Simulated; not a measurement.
**The 1T-PtSe2 bilayer (AA) between two gates**

How does the 1T-PtSe2 bilayer (AA) take up charge from its gate?

Main program and level: unnamed code; plane-wave DFT, PBE-D3(BJ), built-in PAW, in the first sound run; inputs show where later runs differ.

### Step 1. Starting point

The cell holds 6 atoms: 4 Se and 2 Pt. Its edges and angles: a = 3.750 Å, b = 3.750 Å, c = 46.235 Å, α = 90.0°, β = 90.0°, γ = 120.0°. Regions: layer 1: 1T-PtSe2, 3 atoms (2 Se and 1 Pt); layer 2: 1T-PtSe2, 3 atoms (2 Se and 1 Pt). Vacuum lies along c.

As a file:

```cif
data_structure
_symmetry_space_group_name_H-M 'P 1'
_symmetry_Int_Tables_number 1
_cell_length_a 3.7500
_cell_length_b 3.7500
_cell_length_c 46.2354
_cell_angle_alpha 90.000
_cell_angle_beta 90.000
_cell_angle_gamma 120.000
_cell_volume 563.08
loop_
_atom_site_label
_atom_site_type_symbol
_atom_site_fract_x
_atom_site_fract_y
_atom_site_fract_z
_atom_site_occupancy
Se1 Se 0.66667 0.33333 0.41743 1
Pt2 Pt 0.00000 0.00000 0.44195 1
Se3 Se 0.33333 0.66667 0.46648 1
Se4 Se 0.66667 0.33333 0.53352 1
Pt5 Pt 0.00000 0.00000 0.55805 1
Se6 Se 0.33333 0.66667 0.58257 1
```

### Step 2. Relaxation

The starting cell is a guess, so the in-plane lattice and the atoms are relaxed first, with the slab cut off from its images along the normal.

input.yaml

```yaml
crystal:
  lattice:
    - [3.75, 0.0, 0.0]
    - [-1.875, 3.2475952642, 0.0]
    - [0.0, 0.0, 46.23543559]
  atoms:
    - { symbol: Se, position: [0.6666666667, 0.3333333333, 0.4174287482] }
    - { symbol: Pt, position: [0.0, 0.0, 0.4419523389] }
    - { symbol: Se, position: [0.3333333333, 0.6666666667, 0.4664759295] }
    - { symbol: Se, position: [0.6666666667, 0.3333333333, 0.5335240705] }
    - { symbol: Pt, position: [0.0, 0.0, 0.5580476611] }
    - { symbol: Se, position: [0.3333333333, 0.6666666667, 0.5825712518] }
  periodic: [true, true, false]
kpoints:
  mp_grid: { grid: [12, 12, 1] }
hamiltonian:
  xc: pbe
  dispersion: d3bj
scf:
  occupations: { method: fermi_dirac, width: 0.05 }
  convergence: { dr2_threshold: 1.0e-09 }
relax:
  f_tol: 0.004
  max_steps: 90
  cell: {}
output:
  write_potential: true
  write_density: true
  volumetric_format: npy
```

On the command line:

```bash
dft run input.yaml --threads 4 --pin off --max-ram 16384MiB --backend cpu --events-out ev --progress --plain --runs-dir out
```

Numbers of over 12 decimals in the logs are rounded to 6 here.

The program printed:

```text
Warning: relax.cell: scf.convergence.dr2_threshold = 1e-9 eV is looser than the 1.92920717431e-10 eV advised for a relaxation that steers and ends on the stress (1e-10 eV for each atom of the cell: 6, times the square of relax.cell.stress_2d_tol = 0.05 N/m over 17.6 Å (the atoms' height at the walk's start and 5 Å past either face), 2.835e-2 GPa, over a crystal's default 0.05). What an SCF threshold leaves in a stress goes as its square root, and in the free energy as the threshold itself, and one threshold admits the most on a small cell: [figures from the program's tests cut] Set scf.convergence.dr2_threshold to 1.92920717431e-10 eV or tighter. [rest of the remark cut]
Engine: dft, aarch64-unknown-linux-gnu
Pseudopotentials: kind: paw
Pseudopotential: Se, paw, valence charge 16, recommended cutoff 420 eV (normal), Se.paw
Pseudopotential: Pt, paw, valence charge 18, recommended cutoff 420 eV (normal), Pt.paw
Functional definition: PBE
  parameter kappa = 0.804
  parameter beta = 0.066725
  exchange = pbe_x(kappa = kappa, mu = beta*pi^2/3)
  correlation = pbe_c(beta = beta)
Crystal: 6 atoms, lattice volume = 563.077 Å³
Basis set: ecut = 420 eV, 11087 PW (Γ), exchange–correlation on 54×54×640 points (8 copies of the dense FFT grid, shifted against one another)
Bands: 60, of which v1, the nominal top of the filled ones, is band 50 counted from 1 (49 counted from 0)
Symmetry: 12 space group operations
Space group: P-3m1 (ITA 164), of the structure as read, at distance tolerance 8.3e-5 Å
k-points: 19 of 144
Non-local potential: Se, projectors of the file, l = 0: 2, l = 1: 2, l = 2: 3, l = 3: 1
Non-local potential: Pt, projectors of the file, l = 0: 3, l = 1: 2, l = 2: 2, l = 3: 1
PAW form: soft (Blöchl's): semilocal exchange-correlation on the pseudo side does not see the compensation charge
PAW one-centre angular grid: Se, 590 points (default); XC on 64 Gauss nodes
PAW one-centre angular grid: Pt, 590 points (default); XC on 64 Gauss nodes
Initial density: superposition of atomic densities (neutral atoms: chi_scale 0, normalization atom), corrected by the library's trained network
Initial wavefunctions: pseudopotential atomic-orbital guess
Functional: x = pbe(κ = 0.804, μ = 0.219515), c = pbe(β = 0.066725)
SCF iter   1: F=—  HF=-46926.194299 eV  |F-HF|=—  |Δ(HF+E_count)|=         —  Δρ=1.65e-3  dr2=2.86e-2  ethr=1.77e-3  ⟨swp⟩=14.4  Hψ=6490  notcnv=0  defer=14
preconditioner: auto → Resta (q_TF=auto, 2.045 Å⁻¹)  ε∞=2.1  [insulator: Δε(μ)=0.683 eV  Ē_g=10.028 eV  σ=0.050 eV  W_gap=1.00  n_scr=84 (ndim 8)  ℏωp=10.4 eV  f_vac=0.760  D(μ)=0.01/eV (n_scr^D=0)  ε∞_Penn≈2.1  vacuum switching on, ρ_ref=7.3e-3 e/Å³]
SCF iter   2: F=—  HF=-46926.178196 eV  |F-HF|=—  |Δ(HF+E_count)|=   1.61e-2  Δρ=9.72e-4  dr2=2.32e-2  ethr=2.86e-5  ⟨swp⟩=4.0  Hψ=3014  notcnv=0  defer=71
SCF iter   3: F=—  HF=-46926.177025 eV  |F-HF|=—  |Δ(HF+E_count)|=   1.17e-3  Δρ=6.13e-4  dr2=1.07e-2  ethr=2.32e-5  ⟨swp⟩=3.0  Hψ=1715  notcnv=0  defer=71
SCF iter   4: F=—  HF=-46926.176264 eV  |F-HF|=—  |Δ(HF+E_count)|=   7.60e-4  Δρ=2.77e-4  dr2=1.46e-3  ethr=1.07e-5  ⟨swp⟩=2.1  Hψ=1412  notcnv=0  defer=71
SCF iter   5: F=—  HF=-46926.176268 eV  |F-HF|=—  |Δ(HF+E_count)|=   3.89e-6  Δρ=6.62e-5  dr2=6.57e-5  ethr=1.46e-6  ⟨swp⟩=2.8  Hψ=1636  notcnv=0  defer=71
SCF iter   6: F=—  HF=-46926.176297 eV  |F-HF|=—  |Δ(HF+E_count)|=   2.90e-5  Δρ=2.45e-5  dr2=3.01e-6  ethr=6.57e-8  ⟨swp⟩=3.2  Hψ=1919  notcnv=0  defer=71
SCF iter   7: F=—  HF=-46926.176428 eV  |F-HF|=—  |Δ(HF+E_count)|=   1.30e-4  Δρ=9.64e-6  dr2=5.83e-7  ethr=3.01e-9  ⟨swp⟩=3.9  Hψ=2836  notcnv=0  defer=72
SCF iter   8: F=—  HF=-46926.176428 eV  |F-HF|=—  |Δ(HF+E_count)|=   3.72e-7  Δρ=2.30e-6  dr2=3.12e-8  ethr=5.83e-10  ⟨swp⟩=3.0  Hψ=1829  notcnv=0  defer=72
SCF iter   9: F=—  HF=-46926.176428 eV  |F-HF|=—  |Δ(HF+E_count)|=   2.59e-8  Δρ=5.01e-7  dr2=2.01e-9  ethr=3.12e-11  ⟨swp⟩=3.5  Hψ=2400  notcnv=0  defer=72
SCF iter  10: F=-46926.176428 eV  HF=-46926.176428 eV  |F-HF|=1.27e-9  |Δ(HF+E_count)|=   5.46e-9  Δρ=1.42e-7  dr2=8.46e-11  ethr=1.00e-12  ⟨swp⟩=12.3  Hψ=8309  notcnv=0
SCF 1 converged in 10 iterations: F = -46926.176428 eV  dr2 = 8.46e-11
  greatest PAW one-centre occupation: 1.000 electrons in one spin orbital (limit 2), on the Pt atom at site 4 (counted from 0), in its partial waves of l = 0
relax step   1: F+E_penalty+E_count = -46926.17642798 eV  Δ(F+E_penalty+E_count) = +0.000e0 eV  max|allowed force component| = 2.160e0 eV/Å  Δτ_max = 0.0000 Å  P = +10.863 N/m  Ω = 563.077 Å³  fix = [c, alpha, beta]  reactions: c +0.000 N/m  (10 SCF iters, accepted)
Crystal: 6 atoms, lattice volume = 566.117 Å³
Basis set: ecut = 420 eV, 11111 PW (Γ), exchange–correlation on 54×54×640 points (8 copies of the dense FFT grid, shifted against one another)
Initial density: handed on by an earlier stage of this run
Initial wavefunctions: those handed on with the density
iter 1 solved again at ethr=1.22e-4 eV; its pass at ethr=3.10e-3 eV (dr2=1.22e-1 eV) is discarded
SCF iter   1: F=—  HF=-46926.886660 eV  |F-HF|=—  |Δ(HF+E_count)|=         —  Δρ=6.07e-3  dr2=1.23e-1  ethr=1.22e-4  ⟨swp⟩=4.1  Hψ=6272  notcnv=0
preconditioner: auto → LDOS  [insulator: Δε(μ)=0.378 eV  Ē_g=9.422 eV  σ=0.050 eV  W_gap=0.96  n_scr=84 (ndim 8)  ℏωp=10.4 eV  f_vac=0.753  D(μ)=0.10/eV (n_scr^D=2)  ε∞_Penn≈2.2  β→1.0]
SCF iter   2: F=—  HF=-46926.917779 eV  |F-HF|=—  |Δ(HF+E_count)|=   3.11e-2  Δρ=3.98e-3  dr2=2.61e-1  ethr=1.22e-4  ⟨swp⟩=5.1  Hψ=2821  notcnv=0  defer=1
preconditioner: auto → Resta (q_TF=auto, 2.044 Å⁻¹)  ε∞=2.2  [insulator: Δε(μ)=0.534 eV  Ē_g=9.337 eV  σ=0.050 eV  W_gap=0.99  n_scr=84 (ndim 8)  ℏωp=10.4 eV  f_vac=0.754  D(μ)=0.02/eV (n_scr^D=0)  ε∞_Penn≈2.2  vacuum switching on, ρ_ref=6.3e-3 e/Å³  β→0.5]
SCF iter   3: F=—  HF=-46926.871086 eV  |F-HF|=—  |Δ(HF+E_count)|=   4.67e-2  Δρ=1.72e-3  dr2=3.53e-2  ethr=1.22e-4  ⟨swp⟩=4.7  Hψ=2667  notcnv=0  defer=49
SCF iter   4: F=—  HF=-46926.869296 eV  |F-HF|=—  |Δ(HF+E_count)|=   1.79e-3  Δρ=8.05e-4  dr2=1.57e-2  ethr=3.53e-5  ⟨swp⟩=2.6  Hψ=1534  notcnv=0  defer=55
SCF iter   5: F=—  HF=-46926.868158 eV  |F-HF|=—  |Δ(HF+E_count)|=   1.14e-3  Δρ=3.08e-4  dr2=3.02e-4  ethr=1.57e-5  ⟨swp⟩=2.0  Hψ=1338  notcnv=0  defer=55
SCF iter   6: F=—  HF=-46926.868253 eV  |F-HF|=—  |Δ(HF+E_count)|=   9.49e-5  Δρ=1.17e-4  dr2=5.13e-5  ethr=3.02e-7  ⟨swp⟩=3.3  Hψ=1982  notcnv=0  defer=55
SCF iter   7: F=—  HF=-46926.868332 eV  |F-HF|=—  |Δ(HF+E_count)|=   7.97e-5  Δρ=4.01e-5  dr2=1.02e-5  ethr=5.13e-8  ⟨swp⟩=3.1  Hψ=1906  notcnv=0  defer=55
[...]
SCF iter   9: F=—  HF=-46926.923732 eV  |F-HF|=—  |Δ(HF+E_count)|=   1.07e-4  Δρ=2.38e-6  dr2=1.69e-8  ethr=2.42e-10  ⟨swp⟩=3.9  Hψ=2584  notcnv=0  defer=55
SCF iter  10: F=—  HF=-46926.923732 eV  |F-HF|=—  |Δ(HF+E_count)|=   3.21e-8  Δρ=5.30e-7  dr2=1.12e-9  ethr=1.69e-11  ⟨swp⟩=3.2  Hψ=1985  notcnv=0  defer=55
SCF iter  11: F=-46926.923732 eV  HF=-46926.923732 eV  |F-HF|=4.58e-10  |Δ(HF+E_count)|=   2.90e-9  Δρ=1.03e-7  dr2=7.50e-11  ethr=1.00e-12  ⟨swp⟩=11.3  Hψ=7970  notcnv=0
SCF 3 converged in 11 iterations: F = -46926.923732 eV  dr2 = 7.50e-11
relax step   3: F+E_penalty+E_count = -46926.92373175 eV  Δ(F+E_penalty+E_count) = -5.529e-2 eV  max|allowed force component| = 1.899e-1 eV/Å  Δτ_max = 0.1948 Å  P = +0.030 N/m  Ω = 556.236 Å³  energy of the carried Pulay correction = +3.368e-4 eV  fix = [c, alpha, beta]  reactions: c +0.000 N/m  (11 SCF iters, accepted)
[...]
relax step   4: F+E_penalty+E_count = -46926.92712343 eV  Δ(F+E_penalty+E_count) = -3.392e-3 eV  max|allowed force component| = 4.769e-2 eV/Å  Δτ_max = 0.0376 Å  P = -0.024 N/m  Ω = 558.305 Å³  energy of the carried Pulay correction = +2.345e-4 eV  fix = [c, alpha, beta]  reactions: c -0.000 N/m  (9 SCF iters, accepted)
[...]
relax step   5: F+E_penalty+E_count = -46926.92764267 eV  Δ(F+E_penalty+E_count) = -5.192e-4 eV  max|allowed force component| = 1.486e-2 eV/Å  Δτ_max = 0.0209 Å  P = +0.083 N/m  Ω = 558.496 Å³  energy of the carried Pulay correction = +2.251e-4 eV  fix = [c, alpha, beta]  reactions: c +0.000 N/m  (9 SCF iters, accepted)
[...]
relax step   6: F+E_penalty+E_count = -46926.92766410 eV  Δ(F+E_penalty+E_count) = -2.143e-5 eV  max|allowed force component| = 1.956e-3 eV/Å  Δτ_max = 0.0014 Å  P = +0.008 N/m  Ω = 558.594 Å³  energy of the carried Pulay correction = +2.202e-4 eV  fix = [c, alpha, beta]  reactions: c +0.000 N/m  (7 SCF iters, accepted)
Basis set: ecut = 420 eV, 10955 PW (Γ), exchange–correlation on 50×50×640 points (8 copies of the dense FFT grid, shifted against one another)
Initial wavefunctions: pseudopotential atomic-orbital guess (no wavefunctions were taken with the density)
iter 1 solved again at ethr=9.03e-7 eV; its pass at ethr=3.10e-3 eV (dr2=9.03e-4 eV) is discarded
SCF iter   1: F=—  HF=-46926.927387 eV  |F-HF|=—  |Δ(HF+E_count)|=         —  Δρ=6.93e-6  dr2=4.99e-8  ethr=9.03e-7  ⟨swp⟩=6.2  Hψ=10781  notcnv=0
eigensolver tolerance schedule: the retry pair's looser diagonalisation over-reported the residual by 18069.33 of it (diagonalisation noise at an unbounded share of the residual, at the tolerance the schedule requests for it); recorded, not acted on — ethr = c·dr2/N_el stays at c = 1.0e-1
preconditioner: auto → LDOS  [insulator: Δε(μ)=0.255 eV  Ē_g=9.587 eV  σ=0.050 eV  W_gap=0.85  n_scr=84 (ndim 8)  ℏωp=10.4 eV  f_vac=0.762  D(μ)=0.30/eV (n_scr^D=4)  ε∞_Penn≈2.2  β→1.0]
SCF iter   2: F=—  HF=-46926.927462 eV  |F-HF|=—  |Δ(HF+E_count)|=   7.52e-5  Δρ=4.26e-6  dr2=1.38e-7  ethr=4.99e-11  ⟨swp⟩=5.9  Hψ=4389  notcnv=0
SCF iter   3: F=—  HF=-46926.927462 eV  |F-HF|=—  |Δ(HF+E_count)|=   1.07e-8  Δρ=3.74e-6  dr2=1.51e-7  ethr=4.99e-11  ⟨swp⟩=3.0  Hψ=2445  notcnv=0
SCF iter   4: F=—  HF=-46926.927462 eV  |F-HF|=—  |Δ(HF+E_count)|=   1.50e-8  Δρ=1.35e-6  dr2=1.62e-8  ethr=4.99e-11  ⟨swp⟩=3.0  Hψ=1812  notcnv=0
SCF iter   5: F=—  HF=-46926.927462 eV  |F-HF|=—  |Δ(HF+E_count)|=   1.22e-9  Δρ=3.87e-7  dr2=2.57e-9  ethr=1.62e-11  ⟨swp⟩=2.2  Hψ=1530  notcnv=0
SCF iter   6: F=—  HF=-46926.927462 eV  |F-HF|=—  |Δ(HF+E_count)|=  3.93e-10  Δρ=1.77e-7  dr2=1.13e-9  ethr=2.57e-12  ⟨swp⟩=3.0  Hψ=1755  notcnv=0
SCF iter   7: F=-46926.927462 eV  HF=-46926.927462 eV  |F-HF|=5.17e-10  |Δ(HF+E_count)|=  1.02e-10  Δρ=7.52e-8  dr2=2.89e-11  ethr=1.00e-12  ⟨swp⟩=16.2  Hψ=7893  notcnv=0
SCF 7 converged in 7 iterations: F = -46926.927462 eV  dr2 = 2.89e-11
relax step   7: F+E_penalty+E_count = -46926.92746172 eV  Δ(F+E_penalty+E_count) = +2.024e-4 eV  max|allowed force component| = 1.959e-3 eV/Å  Δτ_max = 0.0000 Å  P = +0.005 N/m  Ω = 558.594 Å³  fix = [c, alpha, beta]  reactions: c +0.000 N/m  stress off target by 5.12e-3 N/m on what of the cell is left free  SCF on the basis re-selected at this cell (its energy is not comparable with the rows above)  (7 SCF iters)
basis re-selected at this cell: Δ(F+E_penalty+E_count) = +2.024e-4 eV, ΔP = -0.003 N/m vs the last step (what re-selecting the basis moved, of the pressure what is left beyond the Pulay correction that the steps carried, after the strain that the cell walked since its last selection, with what the two solves' SCF thresholds leave and, on support functions, any second-order correction that the steps lacked; it is no measure of the basis error at this ecutwfc). The dense FFT grid was sized anew with the basis: this SCF ran on 25×25×320 points, the steps before it on 27×27×320, so part of this shift can come from that change (see relax.cell in the input reference). [rest of the remark cut]
SCF converged after 7 iterations
Free energy (F): -46926.927462 eV
Harris-Foulkes:  -46926.927462 eV  (|F-HF|=5.17e-10)
Internal energy: -46926.924120 eV  (E = F + TS)
E sigma→0 (E₀):  -46926.925791 eV
Entropy (-TS):   -0.003342 eV (-0.557 meV/atom)
Fermi energy:    -4.691120 eV
--- Per-component energies (eV) ---
  E_band       = -3704.245354
  E_kinetic    = 1747.784530
  E_local      = -643866.574814  (includes V_loc(G=0)·N_el)
  E_nonlocal   = -1981.165947
  E_hartree    = 320550.417673
  E_xc         = -940.439518
  E_vxc        = -998.522711  (∫ρ·V_xc dr)
  E_paw        = -26555.764147  (= ΣΔE_a)
  E_vpaw       = 293.400563  (= ΣTr[D̂ρ^β])
  E_aug_tail   = -0.001979  (compensation charges beyond the density's cutoff)
  E_ewald      = 304121.129035
  E_disp       = -2.308954  (pairwise vdW)
  E_smearing   = -0.003342  (= −TS)
  E_closure    = -0.000000  (closes the sum)
  Σ components = -46926.927462   (vs F -46926.927462, Δ=0.00e0)
--- Forces (eV/Å), atoms counted from 1 ---
  atom   1  Se     0.00000000     0.00000000    -0.00123817
  atom   2  Pt     0.00000000    -0.00000000     0.00195922
  atom   3  Se     0.00000000    -0.00000000    -0.00101130
  atom   4  Se     0.00000000     0.00000000     0.00101130
  atom   5  Pt    -0.00000000     0.00000000    -0.00195922
  atom   6  Se    -0.00000000    -0.00000000     0.00123817
  max |Σ_I F_I| component: 7.70e-34 eV/Å
--- 2D stress c σ (N/m, compression-positive) ---
        0.005117       0.000000       0.000000
        0.000000       0.005117       0.000000
        0.000000       0.000000       0.000000
  P = ½ c Tr σ = 0.0051 N/m
--- Band table (eV; the first three rows and the last of 19) ---
  k-point 0: bands = [... 46 lower, -6.0330, -5.7148, -5.7148, -5.0683, -3.1250, -3.1250, -2.5951, -2.5951, ... 6 higher]
  k-point 1: bands = [... 46 lower, -6.0312, -5.8153, -5.7045, -4.8170, -3.5325, -3.2539, -3.0780, -2.6760, ... 6 higher]
  k-point 2: bands = [... 46 lower, -6.1120, -5.8882, -5.7536, -5.1608, -3.9760, -3.6321, -3.4796, -2.8325, ... 6 higher]
  k-point 18: bands = [... 46 lower, -6.9930, -6.9930, -6.5495, -6.5495, -4.3654, -4.3654, -3.2116, -3.2116, ... 6 higher]
  the weakly bound empty levels are not read free of the cell's end (no_gap_told)
--- Relaxed structure (6 steps of the walk, 6 accepted, 1 SCFs on fresh bases) ---
  F+E_penalty+E_count = -46926.92746172 eV   max|allowed force component| = 1.959e-3 eV/Å   (the final SCF, on the basis selected at the relaxed cell)
  cell:  # Å, volume = 558.5942 Å³
    - [3.735041, 0, 0]
    - [-1.867521, 3.234641, 0]
    - [0, 0, 46.23543559]
  atoms:
    - { symbol: Se, position: [0.666667, 0.333333, 0.418014] }
    - { symbol: Pt, position: [2.115339987103957e-18, 0, 0.446588] }
    - { symbol: Se, position: [0.333333, 0.666667, 0.474457] }
    - { symbol: Se, position: [0.666667, 0.333333, 0.525543] }
    - { symbol: Pt, position: [-2.1153399871040293e-18, 0, 0.553412] }
    - { symbol: Se, position: [0.333333, 0.666667, 0.581986] }
```

Wall time 76 s (4 threads of Arm Neoverse V1, shared host); peak memory 1.4 GiB.

Relaxation path:

```csv
step,energy less that of the first step (eV),largest force component (eV/Å),volume (Å³)
1,0.0000,2.1601,563.08
2,-0.6920,0.2299,566.12
3,-0.7473,0.1899,556.24
4,-0.7507,0.0477,558.30
5,-0.7512,0.0149,558.50
6,-0.7512,0.0020,558.59
7*,-0.7510,0.0020,558.59
```

Relaxation steps marked * repeat the geometry before them on a plane-wave basis chosen anew for their cell, so energy and pressure can jump there.

Forces are held to the 12 operations that the run works with; a distortion that breaks them can't arise in this run.

```csv
cell as run,before,after,change
a (Å),3.750,3.735,-0.4 %
b (Å),3.750,3.735,-0.4 %
```

The atoms that moved most (Å, along periodic axes as changes of fractional coordinates times the final cell, across vacuum about the mean position):

```csv
atom,dx,dy,dz,length
Se3,0.000,0.000,0.369,0.369
Se4,0.000,0.000,-0.369,0.369
Pt5,0.000,0.000,-0.214,0.214
Pt2,0.000,0.000,0.214,0.214
Se1,0.000,0.000,0.027,0.027
Se6,0.000,0.000,-0.027,0.027
```

The relaxed structure:

```xyz
6
Lattice="3.7350 0.0000 0.0000 -1.8675 3.2346 0.0000 0.0000 0.0000 46.2354" Properties=species:S:1:pos:R:3
Se    1.8675    1.0782   19.3271
Pt    0.0000    0.0000   20.6482
Se    0.0000    2.1564   21.9367
Se    1.8675    1.0782   24.2987
Pt    0.0000    0.0000   25.5872
Se    0.0000    2.1564   26.9084
```

Numbers from this step:

* energy at zero smearing: -46926.9258 eV

The lattice constant a goes from 3.750 to 3.735 Å.

[end of part 1 of 3]

[Logs are printed without paths, hosts, clocks, repeated set-up lines and the standing remarks that a program may print on its own settings, such as how far it seeks lower states.]

[Hosts, paths, dates, database ids (printed as entryN), source tags and the programs' standing remarks are cut or masked in the printed files.]

[Maps of the electrostatic potential energy from the program leave out the sawtooth potential of an applied field or a dipole correction, so their vacuum need not be flat; planar profiles and work functions include it.]
